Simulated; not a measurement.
# MgBiS3 (built on the sites of a database entry of BaBiO3): a soft mode frozen in, part 2 of 2

Which phase does MgBiS3 (built on the sites of a database entry of BaBiO3) fall into along its unstable mode, and how much energy does it gain?

DFT RPBE, scalar-relativistic, plane waves, PAW.

So far, highest frequency on the path or at a solved wavevector (cm⁻¹): step 2 (phonons on a q mesh) 341. Also lowest frequency on the path (cm⁻¹): step 2 -193.

The structure was built from a prototype and need not be the compound's stable phase.

**6. Relaxation from the frozen mode**

Starting from the lowest point found, all atoms and the cell are let go, so that strain and other modes of the same symmetry can join in.

The input, input.yaml:

```yaml
crystal:
  lattice:
    - [5.2242540258, 5.2242540258, 0.0]
    - [5.2242540258, 0.0, 5.2242540258]
    - [5.2242540258, 0.0, -5.2242540258]
  atoms:
    - { symbol: Mg, position: [0.4336919377, 0.2831540312, 0.7168459688] }
    - { symbol: Mg, position: [0.5663080623, 0.7168459688, 0.2831540312] }
    - { symbol: Bi, position: [0.0, 0.0, 0.0] }
    - { symbol: Bi, position: [0.0, 0.5, 0.5] }
    - { symbol: S, position: [0.5, 0.75, 0.7272468229] }
    - { symbol: S, position: [0.5, 0.25, 0.2727531771] }
    - { symbol: S, position: [-0.0227531771, 0.2727531771, 0.25] }
    - { symbol: S, position: [0.0227531771, 0.7272468229, 0.75] }
    - { symbol: S, position: [-0.0227531771, 0.75, 0.25] }
    - { symbol: S, position: [0.0227531771, 0.25, 0.75] }
kpoints:
  mp_grid: { grid: [8, 8, 8] }
hamiltonian:
  xc: rpbe
scf:
  occupations: { method: methfessel_paxton, width: 0.2 }
output:
  forces: true
  stress: true
  eigenvalues: true
relax:
  adjacent_minimum: "off"
  f_tol: 0.002
  max_steps: 120
  cell: { stress_tol: 0.03 }
```

Run with:

```sh
$ dft run input.yaml --threads 8 --pin off --max-ram 14336MiB --backend cpu --events-out ev --progress --plain --runs-dir out
```

Numbers of over 12 decimals in the logs are rounded to 6 here.

Log:

```text
[...]
Crystal: 10 atoms, lattice volume = 285.169 Å³
Basis set: ecut = 420 eV, 5601 PW (Γ), exchange–correlation on 100×100×100 points (8 copies of the dense FFT grid, shifted against one another)
Bands: 53, of which v1, the nominal top of the filled ones, is band 43 counted from 1 (42 counted from 0)
Symmetry: 12 space group operations
[...]
k-points: 65 of 512
[...]
SCF iter   1: F=—  HF=-34109.901493 eV  |F-HF|=—  |Δ(HF+E_count)|=         —  Δρ=2.84e-3  dr2=4.31e-2  ethr=1.77e-3  ⟨swp⟩=8.1  Hψ=14454  notcnv=0
[...]
SCF iter   6: F=-34109.895496 eV  HF=-34109.895496 eV  |F-HF|=3.14e-8  |Δ(HF+E_count)|=   7.51e-7  S|Δr|=    0.00e0  Δρ=3.95e-6  dr2=4.86e-8  ethr=1.16e-10  ⟨swp⟩=12.8  Hψ=19420  notcnv=0
SCF 1 converged in 6 iterations: F = -34109.895496 eV  dr2 = 4.86e-8
[...]
relax step   1: F+E_penalty+E_count = -34109.89549566 eV  Δ(F+E_penalty+E_count) = +0.000e0 eV  max|allowed force component| = 9.613e-1 eV/Å  Δτ_max = 0.0000 Å  P = +0.539 GPa  Ω = 285.169 Å³  (6 SCF iters, dr2 threshold 1.00e-7 eV, accepted)
Crystal: 10 atoms, lattice volume = 291.189 Å³
Basis set: ecut = 420 eV, 5733 PW (Γ), exchange–correlation on 100×100×100 points (8 copies of the dense FFT grid, shifted against one another)
[...]
iter 1 solved again at ethr=2.25e-4 eV; its pass at ethr=3.10e-3 eV (dr2=1.94e-1 eV) is discarded
[...]
SCF iter   6: F=-34110.789211 eV  HF=-34110.789210 eV  |F-HF|=3.53e-7  |Δ(HF+E_count)|=   2.20e-5  S|Δr|=    0.00e0  Δρ=1.23e-5  dr2=8.74e-7  ethr=1.16e-9  ⟨swp⟩=11.3  Hψ=18478  notcnv=0
SCF 2 converged in 6 iterations: F = -34110.789211 eV  dr2 = 8.74e-7
relax step   2: F+E_penalty+E_count = -34110.78921074 eV  Δ(F+E_penalty+E_count) = -8.937e-1 eV  max|allowed force component| = 1.058e0 eV/Å  Δτ_max = 0.1948 Å  P = +0.286 GPa  Ω = 291.189 Å³  energy of the carried Pulay correction = -5.797e-4 eV  (6 SCF iters, dr2 threshold 1.00e-6 eV, accepted)
Crystal: 10 atoms, lattice volume = 293.973 Å³
Basis set: ecut = 420 eV, 5781 PW (Γ), exchange–correlation on 100×100×100 points (8 copies of the dense FFT grid, shifted against one another)
[...]
SCF iter   6: F=-34111.682259 eV  HF=-34111.682258 eV  |F-HF|=6.33e-7  |Δ(HF+E_count)|=   1.66e-5  S|Δr|=    0.00e0  Δρ=1.08e-5  dr2=5.95e-7  ethr=1.16e-9  ⟨swp⟩=10.8  Hψ=18401  notcnv=0
SCF 3 converged in 6 iterations: F = -34111.682259 eV  dr2 = 5.95e-7
relax step   3: F+E_penalty+E_count = -34111.68225856 eV  Δ(F+E_penalty+E_count) = -8.930e-1 eV  max|allowed force component| = 9.072e-1 eV/Å  Δτ_max = 0.1960 Å  P = +1.097 GPa  Ω = 293.973 Å³  energy of the carried Pulay correction = -8.437e-4 eV  (6 SCF iters, dr2 threshold 1.00e-6 eV, accepted)
[... from here on, the SCF cycles and remarks between the steps are left out ...]
relax step   4: F+E_penalty+E_count = -34112.31445150 eV  Δ(F+E_penalty+E_count) = -6.322e-1 eV  max|allowed force component| = 5.357e-1 eV/Å  Δτ_max = 0.1963 Å  P = +1.669 GPa  Ω = 301.231 Å³  energy of the carried Pulay correction = -1.520e-3 eV  (6 SCF iters, dr2 threshold 1.00e-6 eV, accepted)
relax step   5: F+E_penalty+E_count = -34112.73411151 eV  Δ(F+E_penalty+E_count) = -4.197e-1 eV  max|allowed force component| = 2.514e-1 eV/Å  Δτ_max = 0.1949 Å  P = +0.939 GPa  Ω = 316.893 Å³  energy of the carried Pulay correction = -2.925e-3 eV  (6 SCF iters, dr2 threshold 1.00e-6 eV, accepted)
relax step   6: F+E_penalty+E_count = -34112.92775452 eV  Δ(F+E_penalty+E_count) = -1.936e-1 eV  max|allowed force component| = 1.706e-1 eV/Å  Δτ_max = 0.1413 Å  P = +0.511 GPa  Ω = 322.999 Å³  energy of the carried Pulay correction = -3.453e-3 eV  (6 SCF iters, dr2 threshold 1.00e-6 eV, accepted)
relax step   7: F+E_penalty+E_count = -34112.95734966 eV  Δ(F+E_penalty+E_count) = -2.960e-2 eV  max|allowed force component| = 2.921e-1 eV/Å  Δτ_max = 0.1441 Å  P = +0.145 GPa  Ω = 336.218 Å³  energy of the carried Pulay correction = -4.561e-3 eV  (6 SCF iters, dr2 threshold 1.00e-6 eV, accepted)
relax step   8: F+E_penalty+E_count = -34112.99585591 eV  Δ(F+E_penalty+E_count) = -3.851e-2 eV  max|allowed force component| = 4.020e-2 eV/Å  Δτ_max = 0.0405 Å  P = -0.199 GPa  Ω = 338.287 Å³  energy of the carried Pulay correction = -4.730e-3 eV  (5 SCF iters, dr2 threshold 1.00e-6 eV, accepted)
relax step   9: F+E_penalty+E_count = -34112.99828348 eV  Δ(F+E_penalty+E_count) = -2.428e-3 eV  max|allowed force component| = 6.924e-3 eV/Å  Δτ_max = 0.0128 Å  P = +0.025 GPa  Ω = 335.707 Å³  energy of the carried Pulay correction = -4.519e-3 eV  (6 SCF iters, dr2 threshold 1.92e-7 eV, accepted)
relax step  10: F+E_penalty+E_count = -34112.99843183 eV  Δ(F+E_penalty+E_count) = -1.484e-4 eV  max|allowed force component| = 7.219e-3 eV/Å  Δτ_max = 0.0050 Å  P = +0.023 GPa  Ω = 335.955 Å³  energy of the carried Pulay correction = -4.539e-3 eV  (6 SCF iters, dr2 threshold 9.12e-9 eV, accepted)
relax step  11: F+E_penalty+E_count = -34112.99847845 eV  Δ(F+E_penalty+E_count) = -4.662e-5 eV  max|allowed force component| = 8.111e-4 eV/Å  Δτ_max = 0.0012 Å  P = +0.001 GPa  Ω = 335.947 Å³  energy of the carried Pulay correction = -4.539e-3 eV  (5 SCF iters, dr2 threshold 3.26e-9 eV, accepted)
relax step  12: F+E_penalty+E_count = -34113.00947104 eV  Δ(F+E_penalty+E_count) = -1.099e-2 eV  max|allowed force component| = 8.603e-4 eV/Å  Δτ_max = 0.0000 Å  P = +0.050 GPa  Ω = 335.947 Å³  stress off target by 1.28e-1 GPa  SCF on the basis re-selected at this cell (its energy is not comparable with the rows above)  (8 SCF iters)
relax step  13: F+E_penalty+E_count = -34113.00994036 eV  Δ(F+E_penalty+E_count) = -4.693e-4 eV  max|allowed force component| = 1.612e-3 eV/Å  Δτ_max = 0.0072 Å  P = -0.000 GPa  Ω = 336.861 Å³  energy of the carried Pulay correction = -7.439e-5 eV  (5 SCF iters, dr2 threshold 4.09e-8 eV, accepted)
[...]
SCF iter   6: F=-34113.010016 eV  HF=-34113.010016 eV  |F-HF|=6.55e-11  |Δ(HF+E_count)|=   3.52e-9  S|Δr|=    0.00e0  Δρ=3.65e-8  dr2=6.98e-12  ethr=1.00e-12  ⟨swp⟩=9.4  Hψ=16659  notcnv=0
SCF 14 converged in 6 iterations: F = -34113.010016 eV  dr2 = 6.98e-12
relax step  14: F+E_penalty+E_count = -34113.01001646 eV  Δ(F+E_penalty+E_count) = -7.609e-5 eV  max|allowed force component| = 1.603e-3 eV/Å  Δτ_max = 0.0000 Å  P = -0.001 GPa  Ω = 336.861 Å³  stress off target by 8.53e-3 GPa  SCF on the basis re-selected at this cell (its energy is not comparable with the rows above)  (6 SCF iters)
[...]
SCF converged after 6 iterations
[...]
Free energy (F): -34113.010016 eV
[...]
Internal energy: -34113.001660 eV  (E = F + TS)
E sigma→0 (E₀):  -34113.007927 eV
Entropy (-TS):   -0.008357 eV (-0.836 meV/atom)
Fermi energy:    2.627900 eV
[...]
--- Forces (eV/Å), atoms counted from 1 ---
  atom   1  Mg     0.00050910     0.00050910    -0.00050910
  atom   2  Mg    -0.00050910    -0.00050910     0.00050910
  atom   3  Bi     0.00000000    -0.00000000     0.00000000
  atom   4  Bi    -0.00000000     0.00000000    -0.00000000
  atom   5  S     -0.00040963    -0.00160310     0.00040963
  atom   6  S      0.00040963     0.00160310    -0.00040963
  atom   7  S     -0.00160310    -0.00040963     0.00040963
  atom   8  S      0.00160310     0.00040963    -0.00040963
  atom   9  S     -0.00040963    -0.00040963     0.00160310
  atom  10  S      0.00040963     0.00040963    -0.00160310
  max |Σ_I F_I| component: 4.23e-18 eV/Å
--- Stress (GPa, compression-positive) ---
       -0.000699       0.004615      -0.004615
        0.004615      -0.000699      -0.004615
       -0.004615      -0.004615      -0.000699
  P = ⅓ Tr σ = -0.0007 GPa (-0.007 kbar)
--- Band table (eV; the first three rows and the last of 65) ---
  k-point 0: bands = [... 39 lower, 2.3770, 2.4188, 2.4188, 2.9807, 3.1368, 4.0825, 4.0825, 4.1582, ... 6 higher]
  k-point 1: bands = [... 39 lower, 2.2956, 2.3059, 2.4386, 2.8636, 2.8951, 4.3777, 4.4157, 4.5018, ... 6 higher]
  k-point 2: bands = [... 39 lower, 2.1384, 2.1785, 2.4406, 2.4852, 2.7647, 4.9769, 5.0071, 5.2206, ... 6 higher]
  k-point 64: bands = [... 39 lower, 2.1054, 2.2479, 2.2479, 2.4588, 2.8759, 5.5692, 5.7577, 5.9636, ... 6 higher]
--- Relaxed structure (12 steps of the walk, 12 accepted, 2 SCFs on fresh bases) ---
  F+E_penalty+E_count = -34113.01001646 eV   max|allowed force component| = 1.603e-3 eV/Å   (the final SCF, on the basis selected at the relaxed cell)
  cell:  # Å, volume = 336.8614 Å³
    - [5.757072, 5.757072, -0.451101]
    - [5.305970, -2.7755575615628914e-17, 5.305970]
    - [5.757072, 0.451101, -5.757072]
  atoms:
    - { symbol: Mg, position: [0.316725, 0.341638, 0.658362] }
    - { symbol: Mg, position: [0.683275, 0.658362, 0.341638] }
    - { symbol: Bi, position: [-2.0587217807444242e-18, 1.0200219306813347e-18, 5.385466755072358e-19] }
    - { symbol: Bi, position: [-1.734723475976807e-18, 0.500000, 0.5] }
    - { symbol: S, position: [0.496471, 0.751765, 0.720760] }
    - { symbol: S, position: [0.503529, 0.248235, 0.279240] }
    - { symbol: S, position: [-0.031004, 0.279240, 0.248235] }
    - { symbol: S, position: [0.031004, 0.720760, 0.751765] }
    - { symbol: S, position: [-0.031004, 0.751765, 0.248235] }
    - { symbol: S, position: [0.031004, 0.248235, 0.751765] }
```

The job ended after 84 s (8 threads of Intel Xeon Platinum 8488C (Sapphire Rapids), shared host; peak memory 1.8 GiB).

Relaxation path:

| step | energy less that of the first step (eV) | largest force component (eV/Å) | pressure (GPa) | volume (Å³) |
| --- | --- | --- | --- | --- |
| 1 | 0.0000 | 0.9613 | 0.54 | 285.17 |
| 2 | -0.8937 | 1.0583 | 0.29 | 291.19 |
| 3 | -1.7868 | 0.9072 | 1.10 | 293.97 |
| 4 | -2.4190 | 0.5357 | 1.67 | 301.23 |
| 5 | -2.8386 | 0.2514 | 0.94 | 316.89 |
| 6 | -3.0323 | 0.1706 | 0.51 | 323.00 |
| 7 | -3.0619 | 0.2921 | 0.15 | 336.22 |
| 8 | -3.1004 | 0.0402 | -0.20 | 338.29 |
| 9 | -3.1028 | 0.0069 | 0.03 | 335.71 |
| 10 | -3.1029 | 0.0072 | 0.02 | 335.95 |
| 11 | -3.1030 | 0.0008 | 0.00 | 335.95 |
| 12* | -3.1140 | 0.0009 | 0.05 | 335.95 |
| 13 | -3.1144 | 0.0016 | 0.00 | 336.86 |
| 14* | -3.1145 | 0.0016 | 0.00 | 336.86 |

Relaxation steps marked * repeat the geometry before them on a plane-wave basis chosen anew for their cell, so energy and pressure can jump there.

The run keeps the 12 symmetry operations that it works with, so distortions that break them were not tested.

| cell as run | before | after | change |
| --- | --- | --- | --- |
| a (Å) | 7.388 | 8.154 | +10.4 % |
| b (Å) | 7.388 | 7.504 | +1.6 % |
| c (Å) | 7.388 | 8.154 | +10.4 % |
| β (°) | 60.00 | 54.79 | -8.7 % |
| γ (°) | 60.00 | 62.61 | +4.3 % |
| volume (Å³/atom) | 28.52 | 33.69 | +18.1 % |

The atoms that moved most (Å, as changes of fractional coordinates times the final cell):

| atom | dx | dy | dz | length |
| --- | --- | --- | --- | --- |
| Mg2 | 0.700 | 0.700 | -0.700 | 1.212 |
| Mg1 | -0.700 | -0.700 | 0.700 | 1.212 |
| S5 | -0.048 | -0.023 | 0.048 | 0.072 |
| S9 | -0.048 | -0.048 | 0.023 | 0.072 |
| S10 | 0.048 | 0.048 | -0.023 | 0.072 |
| S7 | -0.023 | -0.048 | 0.048 | 0.072 |
| S6 | 0.048 | 0.023 | -0.048 | 0.072 |
| S8 | 0.023 | 0.048 | -0.048 | 0.072 |

Final coordinates:

```xyz
10
Lattice="5.7571 5.7571 -0.4511 5.3060 0.0000 5.3060 5.7571 0.4511 -5.7571" Properties=species:S:1:pos:R:3 pbc="T T T"
Mg    7.4264    2.1204   -2.1204
Mg    9.3937    4.0878    1.2182
Bi    0.0000    0.0000    0.0000
Bi    5.5315    0.2256   -0.2256
S    10.9965    3.1834   -0.3846
S     5.8236    3.0248   -0.5176
S     2.7323   -0.0665    0.0665
S     8.3308    0.5176   -0.5176
S     5.2395   -0.0665    2.5737
S     5.8236    0.5176   -3.0248
```

This step gave:

| Item | Value |
| --- | --- |
| pressure | -6.99e-4 GPa |
| volume per atom | 33.69 Å³ |

The distorted start has space group R-3m; the relaxation ends in R-3m.

**7. Results**

```yaml
unstable_mode_of_the_parent: q = (-0.5, -0.5, -0.5), 192i cm⁻¹
depth_at_the_lowest_point_sampled: 143 meV/atom
largest_atomic_shift_at_that_point: 0.6 Å
space_group_reached_within_0p01_a: R-3m
energy_gained_over_the_parent_first_relaxation_on_the_mesh_of_the_frozen_mode: 455 meV/atom
volume_per_atom_phase_reached: 33.7 Å³
```

Along this mode the structure falls into R-3m, 455 meV/atom below the parent. At the parent's cell the well is 143.4 meV/atom deep on the steps tried, with its lowest point at a shift of 0.6 Å. That is the last step tried, so the steps alone don't bracket the bottom of the well. Relaxing atoms and cell changes the gain by +311.42 meV/atom against the lowest step (energies at zero smearing). Most of the total comes from this relaxation. The modes of the phase reached were not computed on this path. Of the 6 patterns followed to their end from this parent, this one ends 250 meV/atom above the lowest, Amm2. Each path keeps the symmetry of its pattern, so a lower phase may lie along a pattern not tried. With no gap, or one that is small against the smearing, the frequencies hang on the k mesh and the smearing, most of all near Kohn anomalies. The phonon runs are without spin polarisation, although the cell has an odd electron count. The volume moved by more than a tenth on the k mesh of the start, so the energy gain is rough. Spin-orbit coupling is left out, which can matter for the heavy elements here. The starting cell was built on a prototype and not taken from a measurement, so the phase need not exist.

[Logs are printed without paths, hosts, clocks, repeated set-up lines and the standing remarks that a program may print on its own settings, such as how far it seeks lower states.]

[Hosts, paths, dates, database ids (printed as entryN), source tags and the programs' standing remarks are cut or masked in the printed files.]
